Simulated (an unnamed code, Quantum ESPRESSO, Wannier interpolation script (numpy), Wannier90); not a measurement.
# free-standing triangular Os monolayer, spacing 3.069 A: Hall conductivities by two programs, part 2 of 2

Aim: run one cell of free-standing triangular Os monolayer, spacing 3.069 A through two programs and see how far the Hall conductivities agree.

unnamed code, and Quantum ESPRESSO with Wannier90; PBE, plane waves, spinors with spin–orbit coupling; Wannier interpolation.

So far. Step 4 (Sums over the zone): On the meshes from coarse to fine the spin Hall component z:xy at 200 K reads 0.109, 0.095 and 0.100 (hbar/e) e²/h. The value is small, and the last step changes it by about 0.005. Step 5 (The state with spin–orbit coupling, Quantum ESPRESSO): The run ends ferromagnetic, in the typed pattern.

### Step 7. The interface to Wannier90

Level of this step: PBE plane-wave DFT on spinors with spin-orbit coupling, PseudoDojo norm-conserving fully relativistic potentials; Wannier functions (Quantum ESPRESSO).

Overlaps between neighbouring points give spreads and the position operator; the spin matrices serve the spin current.

pw2wan.in reads:

```
&inputpp
  outdir = './tmp', prefix = 'w', seedname = 'w'
  write_mmn = .true., write_amn = .true., write_spn = .true., spn_formatted = .true.
/
```

Launch:

```
> OMP_NUM_THREADS=1 mpirun -n 2 pw2wannier90.x -in pw2wan.in > pw2wannier90.out
```

What it wrote:

```text
[excerpt: banner, timings and solver notes left out]
[banner, memory and clock lines left out]
     Reading nscf_save data
     ./tmp/w.save/
     IMPORTANT: XC functional enforced from input :
     Exchange-correlation= PBE
                           (   1   4   3   4   0   0   0)
     Any further DFT definition will be discarded
     Please, verify this is what you really want
     Reading collected, re-writing distributed wavefunctions
      Spin CASE ( non-collinear )
  Wannier mode is: standalone
  -----------------
  *** Reading nnkp
  -----------------
[...]
0.000000    0.000000    2.280873  1  1  1    1.000000
[... cut ...]
  *** Compute  A projections
  Number of local k points =       25
  AMN calculated
  ---------------
  *** Compute  M
  ---------------
  Number of local k points =       25
  MMN calculated
  ------------------
  *** Compute  Spin
  ------------------
  Number of local k points =       25
  SPIN calculated
  *** Orbital terms are not computed
  *** SHC terms are not computed
  ----------------
  *** Write bands
  ----------------
  *** Plot info is not printed
  *** Parity info is not printed
  ------------
  *** Stop pp
  ------------
     Internal routines:
     Internal routines:
```

### Step 8. Wannier90

Wannier90 first disentangles the subspace, then fixes the gauge.

w.win reads:

```
num_wann = 18
num_bands = 81
exclude_bands = 1-8
dis_win_max = 26.43
dis_froz_max = 1.78
dis_num_iter = 200
dis_conv_tol = 1e-7
dis_mix_ratio = 0.8
num_iter = 200
conv_tol = 1e-6
conv_window = 4
num_print_cycles = 50
guiding_centres = true
spinors = true
spn_formatted = true
write_u_matrices = true
begin projections
f=0.000000,0.000000,0.500000:s;p;d
end projections
begin unit_cell_cart
ang
 3.06900000 0.00000000 0.00000000
 -1.53450000 2.65783200 0.00000000
 0.00000000 0.00000000 14.00000000
end unit_cell_cart
begin atoms_frac
Os 0.00000000 0.00000000 0.50000000
end atoms_frac
mp_grid = 5 5 1
begin kpoints
 0.0000000000 0.0000000000 0.0000000000
 0.0000000000 0.2000000000 0.0000000000
 0.0000000000 0.4000000000 0.0000000000
 ... (the rest of the uniform mesh)
end kpoints
```

Launch:

```
> OMP_NUM_THREADS=1 mpirun -n 2 wannier90.x w > wannier90.out
```

What it wrote:

```text
[excerpt: banners, tables of k-points and intermediate centres left out]
                                    SYSTEM
                                    ------
                              Lattice Vectors (Ang)
                    a_1     3.069000   0.000000   0.000000
                    a_2    -1.534500   2.657832   0.000000
                    a_3     0.000000   0.000000  14.000000
                   Unit Cell Volume:     114.19641  (Ang^3)
                        Reciprocal-Space Vectors (Ang^-1)
                    b_1     2.047307   1.182013  -0.000000
[...]
 All done: wannier90 exiting
```

Read from the output:

```
gauge-invariant spread : 18.57 Å²
diagonal spread        : 0.01395 Å²
off-diagonal spread    : 5.007 Å²
total spread           : 23.59 Å²
```

Interpolated by postw90 (geninterp) along a path through the zone, the model misses the run's bands near the Fermi energy by 23 meV r.m.s. (158 meV at most).

### Step 9. Sums over the zone

The same sums are made on Wannier90's model.

A script takes Wannier90's subspace and gauge as they are, with no iterations of its own, and reads the exact spin matrices. Pairs of states closer than 0.02 eV are damped in the spin and orbital sums (the key broadening serves the optics alone). Meshes are rounded to multiples of the Wannier mesh, and the results are averaged over the point group, which imposes its zeros and equalities. The key l_leaves_out drops the listed p shells from the orbital operator. The cell holds 14.0 Å along the normal, vacuum included. Logs give S/cm of that cell; tables and results give the sheet's conductance, and components with a current or field along the normal have no meaning. The axis is that of the majority spin, which the programs print as a positive magnetization.

berry.in reads:

```
seed = w
model = wannier90
reduce_mesh = true
fermi_energy = -1.22036
temperature = 200
threads = 2
electrons = 8
moments = 0.000 -0.000 1.782
meshes = 60 60 1  130 130 1  195 195 1
outer_window = -7.11 26.43
frozen_window = -7.11 1.78
l_leaves_out = 2  # p shells of the metals
broadening = 0.05
plane = -0.5 -0.5 -0.0  1 0 0  0 1 0
plane_points = 61
node_window = 0.2
node_mesh = 14
```

Launch:

```
> python berry.py berry.in
```

What it wrote:

```text
Wannier interpolation of Berry-phase quantities

 bands 81, functions 18, k-points 25 (5 5 1), neighbours 8
 states in the outer window: 76 to 80; frozen: 10 to 14
 subspace: Omega_I = 18.5736 A^2 [...]; least singular value of the projections 1.33e-01; [...]; share on the trial orbitals 0.9879
 total spread 23.5942 A^2
   n      centre (A)                     spread (A^2)
   1    0.2747    0.4433    6.3748     1.4810
   2   -0.4302   -0.3562    6.4003     1.3747
   3    0.2747    0.4566    7.6115     1.4796
   4   -0.4118   -0.3736    7.5977     1.3743
   5   -0.5304    0.1148    6.5081     1.4173
   6    0.5506   -0.1237    7.5975     1.3744
[...]
sums are averaged over 24 operations of the point group (12 with time reversal)
 Fermi level of the model for 8 electrons at 200 K: -1.2261 eV (-6 meV from the typed one)
 model ready after 1 s

 anomalous Hall conductivity at the Fermi level (S/cm)
   mesh            T = 0: yz          zx          xy    |  T: yz          zx          xy       seconds   points summed
   60   60    1          0.0         0.0      -267.2  |         0.0         0.0      -226.5       1.1      3600
  130  130    1          0.0         0.0      -219.7  |         0.0         0.0      -238.5       0.6      1750
  195  195    1          0.0         0.0      -247.7  |         0.0         0.0      -220.0       1.2      3675
 mesh 60 60 1: spin Hall z:xy x:yz y:zx      64.4      -4.3      53.5; orbital    1007.9    -281.6      51.9; Nernst   0.000   0.000  -0.329
 mesh 130 130 1: spin Hall z:xy x:yz y:zx      66.8      -4.4      53.4; orbital    1012.0    -281.8      51.9; Nernst   0.000   0.000  -0.165
 mesh 195 195 1: spin Hall z:xy x:yz y:zx      68.1      -4.5      53.3; orbital    1012.9    -281.7      52.0; Nernst   0.000   0.000  -0.304
 largest part removed by the averaging on the shifted mesh 60 60 1 (noise of model and mesh): ahc 1, shc 50, ohc 130

 at the Fermi level, T = 200 K: states below 8.001, density of states 1.461 /eV a cell
 anomalous Nernst conductivity yz zx xy (A/(m K)):     0.000     0.000    -0.304
 plasma energies xx yy zz (eV):    4.039    4.039    0.000
 spin moment of the model (muB):    0.000    0.000    1.926
 orbital moment about the atoms (muB):   0.0000   0.0000   0.3626
 spin Hall conductivity ((hbar/e) S/cm); rows current, columns field
   x         0.0        0.0        0.0
             0.0        0.0       -4.5
             0.0      -53.3        0.0
   y         0.0        0.0        4.5
             0.0        0.0        0.0
            53.3        0.0        0.0
   z         0.0       68.1        0.0
           -68.1        0.0        0.0
             0.0        0.0        0.0
 orbital (atom-centred) Hall conductivity ((hbar/e) S/cm); rows current, columns field
   x         0.0        0.0        0.0
             0.0        0.0     -281.7
             0.0      -52.0        0.0
   y         0.0        0.0      281.7
             0.0        0.0        0.0
            52.0        0.0        0.0
   z         0.0     1012.9        0.0
         -1012.9        0.0        0.0
             0.0        0.0        0.0
[...]
curvature map on 61 x 61 points: largest |Omega| x y z (A^2)       11.3        9.1       42.9

 touching points of neighbouring bands within 0.2 eV: 1 found (0 s; the search isn't exhaustive)
    k (fractional)              lower band  E-EF (eV)  Chern number
   0.1739  -0.0507   0.0000        9       0.011 line or unresolved

 done after 5 s
```

Elapsed: 5.5 s, on 2 threads; peak memory 0.16 GiB; 8.5 s of CPU time.

The model follows the run's bands within 1.5 eV of the Fermi energy to 23 meV r.m.s. and 158 meV at worst, inside the 50 and 400 meV that were set as limits.

On the meshes from coarse to fine the Hall conductance at 200 K reads -0.819, -0.862 and -0.795 e²/h. The last step changes it by about 8 %.

On the meshes from coarse to fine the spin Hall component z:xy at 200 K reads 0.233, 0.241 and 0.246 (hbar/e) e²/h. The last step changes it by about 2 %, so at the Fermi energy the sum has settled for this model.

### Step 10. The two chains compared

Potentials: norm-conserving in the unnamed code, norm-conserving in Quantum ESPRESSO (the same PseudoDojo files). Cutoffs 810 and 857.2 eV, self-consistent meshes 8×8×1 and 8×8×1, smearing 0.05 and 0.05 eV.

```
                                              quantity  unnamed  Quantum ESPRESSO
                          Hall conductivity, xy (e²/h)   -0.838            -0.795
                spin Hall conductivity ((hbar/e) e²/h)      0.1             0.246
miss along the path near the Fermi energy, r.m.s. (eV)  0.03098             0.023
```

The runs together. Table of anomalous Hall conductivity by shift of the Fermi energy, zero at the neutral filling:

```
shift of the Fermi energy (eV)  unnamed (e²/h)  Quantum ESPRESSO (e²/h)
                         -1.50          0.201                    -0.44
                         -1.35          0.688                     1.19
                         -1.20          0.665                     1.13
                         -1.05         -0.371                   -0.242
                         -0.95         -0.186                   -0.279
                         -0.80          0.423                   -0.033
                         -0.65         -0.615                   -0.503
                         -0.50          -3.81                    -3.76
                         -0.35          -3.79                    -3.87
                         -0.20          0.097                    0.256
                         -0.05          -0.36                   -0.804
                          0.00         -0.838                   -0.795
                          0.05         -0.895                   -0.965
                          0.20         -0.057                   -0.893
                          0.35         -0.784                    -1.26
                          0.50          -2.33                    -2.14
                          0.65          -4.35                    -4.37
                          0.80          -4.68                    -4.83
                          0.95          -2.06                    -1.80
                          1.05         -0.859                   -0.885
                          1.20         -0.991                    -1.03
                          1.35          -1.65                    -1.54
                          1.50          -1.10                   -0.825
```

### Step 11. Size in conductance quanta

The log gives -220.0 S/cm for a cell 14.00 Å high. A sheet's conductance is that value times the height: -220.0 S/cm × 14.00×10⁻⁸ cm = -3.080×10⁻⁵ S. One quantum is e²/h = 3.874×10⁻⁵ S, so the sheet carries -0.795 e²/h, whatever the vacuum.

### Step 12. Results

```
Hall conductivity, xy, unnamed           : -0.838 e²/h
Hall conductivity, xy, Quantum ESPRESSO  : -0.795 e²/h
spin Hall conductivity, unnamed          : 0.1 (hbar/e) e²/h
spin Hall conductivity, Quantum ESPRESSO : 0.246 (hbar/e) e²/h
```

The Hall conductivities, -0.838 and -0.795, differ by 5.1 % of the larger, which lies inside the last mesh step of the sums (0.067), so no difference between the programs is shown. The spin Hall conductivities, 0.1 and 0.246, differ by 59 % of the larger, more than the last mesh step of either sum. The cause can lie in the models or in the self-consistent states themselves; these runs don't tell which. In doubt for the unnamed code: the spin Hall value (on the coarsest mesh the averaging over the point group removed a part that isn't small against it; on a common mesh the model from a second program gives 0.246 against 0.1 for one component). A shift of the Fermi energy by ±0.1 eV moves the largest component of the unnamed-code model between -0.895 and 0.394 e²/h, so doping, disorder or another functional can change it much. Leaving out the off-diagonal position elements (the tight-binding limit) moves the Hall vector by 2.9 %. In doubt for Quantum ESPRESSO: the spin Hall value (on the coarsest mesh the averaging over the point group removed a part that isn't small against it; on a common mesh the model from a second program gives 0.1 against 0.246 for one component). Over the scan the two curves (xy) lie furthest apart at a shift of 0.30 eV (0.185 against -1.13), which is 27 % of the larger curve's peak. Both models are summed by one script on like meshes, so this tests the states and the Wannier functions, not the sum. The spin operators differ too: projected for the unnamed code, exact for Quantum ESPRESSO. The self-consistent runs give net moments of 2.06 and 2.08 μB a cell. In the results only the spin Hall component with the spin along the moments is given; where spin–orbit splittings are small, it also hangs on the damping of close pairs (0.02 eV here). Only the intrinsic part is computed; wherever there are carriers, scattering adds side-jump and skew parts of either sign. The typed magnetic state was kept; it was not shown to be the lowest, and a real sample may order otherwise. The atoms were not relaxed.

[Logs and program files are shortened in this print: banners, set-up blocks, solver, clock and traceback lines can be left out without a mark of their own.]

[Logs are printed without paths, hosts, clocks, repeated set-up lines and the standing remarks that a program may print on its own settings, such as how far it seeks lower states.]

[Hosts, paths, dates, database ids (printed as entryN), source tags and the programs' standing remarks are cut or masked in the printed files.]

[Where a cell is said to come from a database of computed structures, the database is the Materials Project.]

[Lattice constants of own cells that a recipe calls measured were typed without a cited source.]

[This study's Quantum ESPRESSO runs used version 7.5.]
